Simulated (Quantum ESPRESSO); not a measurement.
# 2H-MoSe2, 1 layer, stepped through biaxial strain, part 5 of 7

What law, if any, do the results for 2H-MoSe2, 1 layer follow against biaxial strain?

Quantum ESPRESSO 7.5; plane-wave DFT, PBE, GBRV ultrasoft pseudopotentials.

So far. Step 8 (Band structure, -4 %): Along this path the valence top lies at K and the conduction bottom between K and Γ.

## (9) Relaxing the ions, -3 %

Level of this step: plane-wave DFT, PBE, GBRV ultrasoft pseudopotentials (Quantum ESPRESSO 7.5).

Contents of m1.relax.in:

```
&control
  prefix = 'm1.relax'
  outdir = './out'
  pseudo_dir = './pseudo'
  nstep = 40
  forc_conv_thr = 0.0003
  calculation = 'relax'
  tstress = .true.
/
&system
  ibrav = 0
  nat = 3
  ntyp = 2
  ecutwfc = 50
  ecutrho = 250
  occupations = 'smearing'
  smearing = 'fd'
  degauss = 0.002
/
&electrons
  conv_thr = 1e-09
  mixing_beta = 0.4
  electron_maxstep = 120
  mixing_mode = 'plain'
/
&ions
/
ATOMIC_SPECIES
  Se  78.9710  se_pbe_v1.uspp.F.UPF
  Mo  95.9500  mo_pbe_v1.uspp.F.UPF
CELL_PARAMETERS angstrom
  3.21878503633000 0.00000000000000 0.00000000000000
  -1.60939251768000 2.78754961045000 0.00000000000000
  0.00000000000000 0.00000000000000 18.53106367400000
ATOMIC_POSITIONS crystal
  Se  0.333333333300 0.666666666700 0.409929384600
  Mo  0.000000000000 0.000000000000 0.500000000000
  Se  0.333333333300 0.666666666700 0.590070615400
K_POINTS automatic
  12 12 1 0 0 0
```

Started as:

```bash
OMP_NUM_THREADS=1 mpirun -n 4 pw.x -nk 4 -in m1.relax.in > m1.relax.out
```

Log:

```text
[banner, memory and clock lines left out]
Program PWSCF v.7.5 starts
[...]
Message from routine setup:
[...]
number of electrons       =        26.00
     number of Kohn-Sham states=           17
     kinetic-energy cutoff     =      50.0000  Ry
     charge density cutoff     =     250.0000  Ry
[...]
number of k points=    19  Fermi-Dirac smearing, width (Ry)=  0.0020
[...]
Dense  grid:    75045 G-vectors     FFT dimensions: (  32,  32, 180)
[...]
negative rho (up, down):  2.244E-03 0.000E+00
     Starting wfcs are   21 randomized atomic wfcs
[...]
negative rho (up, down):  2.315E-03 0.000E+00
[...]
estimated scf accuracy    <       0.27598858 Ry
[...]
negative rho (up, down):  2.227E-03 0.000E+00
[...]
estimated scf accuracy    <       0.68537447 Ry
[...]
negative rho (up, down):  2.227E-03 0.000E+00
[...]
estimated scf accuracy    <       0.00641439 Ry
[...]
negative rho (up, down):  2.252E-03 0.000E+00
[...]
estimated scf accuracy    <       0.00221531 Ry
[...]
negative rho (up, down):  2.256E-03 0.000E+00
[...]
estimated scf accuracy    <       0.00143440 Ry
[...]
negative rho (up, down):  2.262E-03 0.000E+00
[...]
estimated scf accuracy    <       0.00000655 Ry
[...]
negative rho (up, down):  2.265E-03 0.000E+00
[...]
estimated scf accuracy    <       0.00000785 Ry
[...]
negative rho (up, down):  2.267E-03 0.000E+00
[...]
estimated scf accuracy    <       0.00000020 Ry
[...]
negative rho (up, down):  2.268E-03 0.000E+00
[...]
estimated scf accuracy    <       0.00000019 Ry
[...]
negative rho (up, down):  2.268E-03 0.000E+00
[...]
estimated scf accuracy    <          6.6E-09 Ry
[...]
negative rho (up, down):  2.269E-03 0.000E+00
[...]
estimated scf accuracy    <          2.4E-09 Ry
[...]
negative rho (up, down):  2.269E-03 0.000E+00
[...]
the Fermi energy is     1.3229 ev
!    total energy              =    -226.68820450 Ry
     estimated scf accuracy    <          9.4E-10 Ry
     smearing contrib. (-TS)   =      -0.00000000 Ry
     internal energy E=F+TS    =    -226.68820450 Ry
[...]
one-electron contribution =    -943.92073364 Ry
     hartree contribution      =     473.84239597 Ry
     xc contribution           =     -78.94642462 Ry
     ewald contribution        =     322.33655779 Ry
     convergence has been achieved in  12 iterations
     negative rho (up, down):  2.269E-03 0.000E+00
[...]
Total force =     0.034002     Total SCF correction =     0.000083
[...]
negative rho (up, down):  2.269E-03 0.000E+00
[...]
negative rho (up, down):  2.256E-03 0.000E+00
[...]
negative rho (up, down):  2.258E-03 0.000E+00
[...]
estimated scf accuracy    <       0.00007404 Ry
[...]
negative rho (up, down):  2.262E-03 0.000E+00
[...]
estimated scf accuracy    <       0.00019283 Ry
[...]
negative rho (up, down):  2.264E-03 0.000E+00
[...]
estimated scf accuracy    <       0.00000452 Ry
[...]
negative rho (up, down):  2.265E-03 0.000E+00
[...]
estimated scf accuracy    <       0.00000055 Ry
[...]
negative rho (up, down):  2.265E-03 0.000E+00
[...]
estimated scf accuracy    <       0.00000004 Ry
[...]
negative rho (up, down):  2.265E-03 0.000E+00
[...]
estimated scf accuracy    <          2.3E-09 Ry
[...]
negative rho (up, down):  2.265E-03 0.000E+00
[...]
the Fermi energy is     1.2923 ev
!    total energy              =    -226.68914878 Ry
     estimated scf accuracy    <          6.6E-11 Ry
     smearing contrib. (-TS)   =      -0.00000000 Ry
     internal energy E=F+TS    =    -226.68914878 Ry
[...]
one-electron contribution =    -940.71322252 Ry
     hartree contribution      =     472.24866636 Ry
     xc contribution           =     -78.92586127 Ry
     ewald contribution        =     320.70126864 Ry
     convergence has been achieved in   7 iterations
     negative rho (up, down):  2.265E-03 0.000E+00
[...]
Total force =     0.021615     Total SCF correction =     0.000011
[...]
negative rho (up, down):  2.265E-03 0.000E+00
[...]
negative rho (up, down):  2.251E-03 0.000E+00
[...]
negative rho (up, down):  2.254E-03 0.000E+00
[...]
estimated scf accuracy    <       0.00009634 Ry
[...]
negative rho (up, down):  2.257E-03 0.000E+00
[...]
estimated scf accuracy    <       0.00027839 Ry
[...]
negative rho (up, down):  2.260E-03 0.000E+00
[...]
estimated scf accuracy    <       0.00000512 Ry
[...]
negative rho (up, down):  2.261E-03 0.000E+00
[...]
estimated scf accuracy    <       0.00000074 Ry
[...]
negative rho (up, down):  2.262E-03 0.000E+00
[...]
estimated scf accuracy    <       0.00000005 Ry
[...]
negative rho (up, down):  2.262E-03 0.000E+00
[...]
estimated scf accuracy    <          2.3E-09 Ry
[...]
negative rho (up, down):  2.262E-03 0.000E+00
[...]
estimated scf accuracy    <          1.2E-10 Ry
[...]
negative rho (up, down):  2.262E-03 0.000E+00
[...]
estimated scf accuracy    <          1.0E-10 Ry
[...]
negative rho (up, down):  2.262E-03 0.000E+00
[...]
the Fermi energy is     1.2578 ev
!    total energy              =    -226.68971014 Ry
     estimated scf accuracy    <          1.2E-12 Ry
     smearing contrib. (-TS)   =      -0.00000000 Ry
     internal energy E=F+TS    =    -226.68971014 Ry
[...]
one-electron contribution =    -937.18557231 Ry
     hartree contribution      =     470.49515733 Ry
     xc contribution           =     -78.90358050 Ry
     ewald contribution        =     318.90428534 Ry
     convergence has been achieved in   9 iterations
     negative rho (up, down):  2.262E-03 0.000E+00
[...]
Total force =     0.008480     Total SCF correction =     0.000003
[...]
negative rho (up, down):  2.262E-03 0.000E+00
[...]
negative rho (up, down):  2.252E-03 0.000E+00
[...]
negative rho (up, down):  2.255E-03 0.000E+00
[...]
estimated scf accuracy    <       0.00003574 Ry
[...]
negative rho (up, down):  2.257E-03 0.000E+00
[...]
estimated scf accuracy    <       0.00008452 Ry
[...]
negative rho (up, down):  2.258E-03 0.000E+00
[...]
estimated scf accuracy    <       0.00000368 Ry
[...]
negative rho (up, down):  2.259E-03 0.000E+00
[...]
estimated scf accuracy    <       0.00000031 Ry
[...]
negative rho (up, down):  2.259E-03 0.000E+00
[...]
estimated scf accuracy    <       0.00000004 Ry
[...]
negative rho (up, down):  2.260E-03 0.000E+00
[...]
estimated scf accuracy    <       0.00000002 Ry
[...]
negative rho (up, down):  2.260E-03 0.000E+00
[...]
estimated scf accuracy    <          2.8E-10 Ry
[...]
negative rho (up, down):  2.260E-03 0.000E+00
[...]
the Fermi energy is     1.2352 ev
!    total energy              =    -226.68981528 Ry
     estimated scf accuracy    <          2.2E-11 Ry
     smearing contrib. (-TS)   =      -0.00000000 Ry
     internal energy E=F+TS    =    -226.68981528 Ry
[...]
one-electron contribution =    -934.90868463 Ry
     hartree contribution      =     469.36304886 Ry
     xc contribution           =     -78.88937935 Ry
     ewald contribution        =     317.74519984 Ry
     convergence has been achieved in   8 iterations
     negative rho (up, down):  2.260E-03 0.000E+00
[...]
Total force =     0.000260     Total SCF correction =     0.000012
[...]
negative rho (up, down):  2.260E-03 0.000E+00
[...]
negative rho (up, down):  2.259E-03 0.000E+00
[...]
negative rho (up, down):  2.259E-03 0.000E+00
[...]
estimated scf accuracy    <       0.00000003 Ry
[...]
negative rho (up, down):  2.259E-03 0.000E+00
[...]
estimated scf accuracy    <       0.00000010 Ry
[...]
negative rho (up, down):  2.260E-03 0.000E+00
[...]
estimated scf accuracy    <          2.2E-09 Ry
[...]
negative rho (up, down):  2.260E-03 0.000E+00
[...]
estimated scf accuracy    <          2.6E-10 Ry
[...]
negative rho (up, down):  2.260E-03 0.000E+00
[...]
estimated scf accuracy    <          1.8E-11 Ry
[...]
negative rho (up, down):  2.260E-03 0.000E+00
[...]
the Fermi energy is     1.2345 ev
!    total energy              =    -226.68981538 Ry
     estimated scf accuracy    <          6.6E-13 Ry
     smearing contrib. (-TS)   =      -0.00000000 Ry
     internal energy E=F+TS    =    -226.68981538 Ry
[...]
one-electron contribution =    -934.83667321 Ry
     hartree contribution      =     469.32728241 Ry
     xc contribution           =     -78.88893312 Ry
     ewald contribution        =     317.70850854 Ry
     convergence has been achieved in   6 iterations
     negative rho (up, down):  2.260E-03 0.000E+00
[...]
Total force =     0.000004     Total SCF correction =     0.000001
[...]
negative rho (up, down):  2.260E-03 0.000E+00
[...]
```

Wall time 72 s (4 MPI ranks of Arm Neoverse V1, shared host); peak memory 0.56 GiB; 4.8 min of CPU time.

Step by step:

```tsv
step	energy less that of the first step (eV)	largest force (eV/Å)
1	0.0000	0.6182
2	-0.0128	0.3930
3	-0.0205	0.1542
4	-0.0219	0.0047
5	-0.0219	0.0001
```

The atoms that moved most (Å):

```tsv
atom	dx	dy	dz	length
Se1	0.000	0.000	-0.036	0.036
Se3	0.000	0.000	0.036	0.036
```

The relaxed structure:

```
CELL_PARAMETERS angstrom
3.21879 0.00000 0.00000
-1.60939 2.78755 0.00000
0.00000 0.00000 18.53106
ATOMIC_POSITIONS crystal
Se 0.33333 0.66667 0.40798
Mo 0.00000 0.00000 0.50000
Se 0.33333 0.66667 0.59202
```

The relaxation lowers the energy by 7 meV an atom.

Numbers from this step:

- free energy: -3084.2721 eV
- Fermi energy: 1.234 eV

## (10) SCF with pw.x, -3 %

Contents of m1.scf.in:

```
&control
  prefix = 'm1.scf'
  outdir = './out'
  pseudo_dir = './pseudo'
  calculation = 'scf'
  tprnfor = .true.
/
&system
  ibrav = 0
  nat = 3
  ntyp = 2
  ecutwfc = 40
  ecutrho = 200
  occupations = 'smearing'
  smearing = 'fd'
  degauss = 0.002
  nbnd = 17
/
&electrons
  conv_thr = 1e-09
  mixing_beta = 0.4
  electron_maxstep = 120
  mixing_mode = 'plain'
/
ATOMIC_SPECIES
  Se  78.9710  se_pbe_v1.uspp.F.UPF
  Mo  95.9500  mo_pbe_v1.uspp.F.UPF
CELL_PARAMETERS angstrom
  3.21878503633000 0.00000000000000 0.00000000000000
  -1.60939251768000 2.78754961045000 0.00000000000000
  0.00000000000000 0.00000000000000 18.53106367400000
ATOMIC_POSITIONS crystal
  Se  0.333333333300 0.666666666700 0.407984542800
  Mo  0.000000000000 0.000000000000 0.500000000000
  Se  0.333333333300 0.666666666700 0.592015457200
K_POINTS automatic
  12 12 1 0 0 0
```

Started as:

```bash
OMP_NUM_THREADS=1 mpirun -n 4 pw.x -nk 4 -in m1.scf.in > m1.scf.out
```

Log:

```text
[banner, memory and clock lines left out]
Program PWSCF v.7.5 starts
[...]
Message from routine setup:
[...]
number of electrons       =        26.00
     number of Kohn-Sham states=           17
     kinetic-energy cutoff     =      40.0000  Ry
     charge density cutoff     =     200.0000  Ry
[...]
number of k points=    19  Fermi-Dirac smearing, width (Ry)=  0.0020
[...]
Dense  grid:    53671 G-vectors     FFT dimensions: (  27,  27, 160)
[...]
negative rho (up, down):  2.258E-03 0.000E+00
     Starting wfcs are   21 randomized atomic wfcs
[...]
negative rho (up, down):  2.325E-03 0.000E+00
[...]
estimated scf accuracy    <       0.26849722 Ry
[...]
negative rho (up, down):  2.259E-03 0.000E+00
[...]
estimated scf accuracy    <       0.79371645 Ry
[...]
negative rho (up, down):  2.271E-03 0.000E+00
[...]
estimated scf accuracy    <       0.00880185 Ry
[...]
negative rho (up, down):  2.291E-03 0.000E+00
[...]
estimated scf accuracy    <       0.00636819 Ry
[...]
negative rho (up, down):  2.304E-03 0.000E+00
[...]
estimated scf accuracy    <       0.00025880 Ry
[...]
negative rho (up, down):  2.310E-03 0.000E+00
[...]
estimated scf accuracy    <       0.00001136 Ry
[...]
negative rho (up, down):  2.314E-03 0.000E+00
[...]
estimated scf accuracy    <       0.00000225 Ry
[...]
negative rho (up, down):  2.316E-03 0.000E+00
[...]
estimated scf accuracy    <       0.00000014 Ry
[...]
negative rho (up, down):  2.317E-03 0.000E+00
[...]
estimated scf accuracy    <       0.00000007 Ry
[...]
negative rho (up, down):  2.317E-03 0.000E+00
[...]
estimated scf accuracy    <          3.5E-09 Ry
[...]
negative rho (up, down):  2.318E-03 0.000E+00
[...]
the Fermi energy is     1.2354 ev
!    total energy              =    -226.68874562 Ry
     estimated scf accuracy    <          3.6E-10 Ry
     smearing contrib. (-TS)   =      -0.00000000 Ry
     internal energy E=F+TS    =    -226.68874562 Ry
[...]
one-electron contribution =    -934.83593197 Ry
     hartree contribution      =     469.32840684 Ry
     xc contribution           =     -78.88972892 Ry
     ewald contribution        =     317.70850844 Ry
     convergence has been achieved in  11 iterations
     negative rho (up, down):  2.318E-03 0.000E+00
[...]
Total force =     0.000007     Total SCF correction =     0.000023
[...]
```

The job ended after 11 s (4 MPI ranks; peak memory 0.42 GiB).

Read from the output:

```
free energy                          : -3084.2575 eV
Fermi energy                         : 1.235 eV
valence top, on the run's zero       : 0.4406 eV
conduction bottom, on the run's zero : 1.899 eV
gap by band count                    : 1.458 eV
```

## (11) SCF with pw.x, -3 %

Level of this step: plane-wave DFT, PBE, PseudoDojo fully relativistic norm-conserving pseudopotentials (Quantum ESPRESSO 7.5).

m1.soc.in, as its differences from the input of step 10:

```diff
@@ -1,3 +1,3 @@
 &control
-  prefix = 'm1.scf'
+  prefix = 'm1.soc'
   outdir = './out'
@@ -11,4 +11,4 @@
   ntyp = 2
-  ecutwfc = 40
-  ecutrho = 200
+  ecutwfc = 78
+  ecutrho = 312
   occupations = 'smearing'
@@ -16,6 +16,8 @@
   degauss = 0.002
-  nbnd = 17
+  noncolin = .true.
+  lspinorb = .true.
+  nbnd = 52
 /
 &electrons
-  conv_thr = 1e-09
+  conv_thr = 1e-07
   mixing_beta = 0.4
@@ -25,4 +27,4 @@
 ATOMIC_SPECIES
-  Se  78.9710  se_pbe_v1.uspp.F.UPF
-  Mo  95.9500  mo_pbe_v1.uspp.F.UPF
+  Se  78.9710  Se.dojo-fr-pbe-0.4-standard.upf
+  Mo  95.9500  Mo.dojo-fr-pbe-0.4-standard.upf
 CELL_PARAMETERS angstrom
@@ -36,2 +38,2 @@
 K_POINTS automatic
-  12 12 1 0 0 0
+  6 6 1 0 0 0
```

Started as:

```bash
OMP_NUM_THREADS=1 mpirun -n 4 pw.x -nk 2 -in m1.soc.in > m1.soc.out
```

Log:

```text
[banner, memory and clock lines left out]
Program PWSCF v.7.5 starts
[...]
Message from routine setup:
[...]
number of electrons       =        46.00
     number of Kohn-Sham states=           52
     kinetic-energy cutoff     =      78.0000  Ry
     charge density cutoff     =     312.0000  Ry
[...]
number of k points=     7  Fermi-Dirac smearing, width (Ry)=  0.0020
[...]
Dense  grid:   104393 G-vectors     FFT dimensions: (  36,  36, 200)
[...]
negative rho (up, down):  2.496E-05 0.000E+00
     Starting wfcs are   56 randomized atomic wfcs
[...]
negative rho (up, down):  8.687E-06 0.000E+00
[...]
estimated scf accuracy    <       0.26200849 Ry
[...]
negative rho (up, down):  6.668E-06 0.000E+00
[...]
estimated scf accuracy    <       0.48415774 Ry
[...]
negative rho (up, down):  2.285E-06 0.000E+00
[...]
estimated scf accuracy    <       0.02054611 Ry
[...]
negative rho (up, down):  1.674E-07 0.000E+00
[...]
estimated scf accuracy    <       0.00310608 Ry
[...]
estimated scf accuracy    <       0.00056190 Ry
[...]
estimated scf accuracy    <       0.00007012 Ry
[...]
estimated scf accuracy    <       0.00000204 Ry
[...]
estimated scf accuracy    <       0.00000172 Ry
[...]
the Fermi energy is     2.0850 ev
!    total energy              =    -625.54579221 Ry
     estimated scf accuracy    <       0.00000002 Ry
     smearing contrib. (-TS)   =      -0.00000000 Ry
     internal energy E=F+TS    =    -625.54579221 Ry
[...]
one-electron contribution =   -2770.34498402 Ry
     hartree contribution      =    1381.74193837 Ry
     xc contribution           =    -117.56320719 Ry
     ewald contribution        =     880.62046063 Ry
     convergence has been achieved in   9 iterations
[...]
Total force =     0.002774     Total SCF correction =     0.000590
[...]
```

Elapsed: 57 s, on 4 MPI ranks; peak memory 0.85 GiB.

Read from the output:

| Property | Result |
| --- | --- |
| free energy | -8510.9841 eV |
| Fermi energy | 2.085 eV |
| valence top, on the run's zero | 1.377 eV |
| conduction bottom, on the run's zero | 2.745 eV |
| gap by band count | 1.368 eV |

[end of part 5 of 7]

[Logs are printed without paths, hosts, clocks, repeated set-up lines and the standing remarks that a program may print on its own settings, such as how far it seeks lower states.]

[Hosts, paths, dates, database ids (printed as entryN), source tags and the programs' standing remarks are cut or masked in the printed files.]

[Maps of the electrostatic potential energy from the unnamed code leave out the sawtooth potential of an applied field or a dipole correction, so their vacuum need not be flat; planar profiles and work functions include it.]
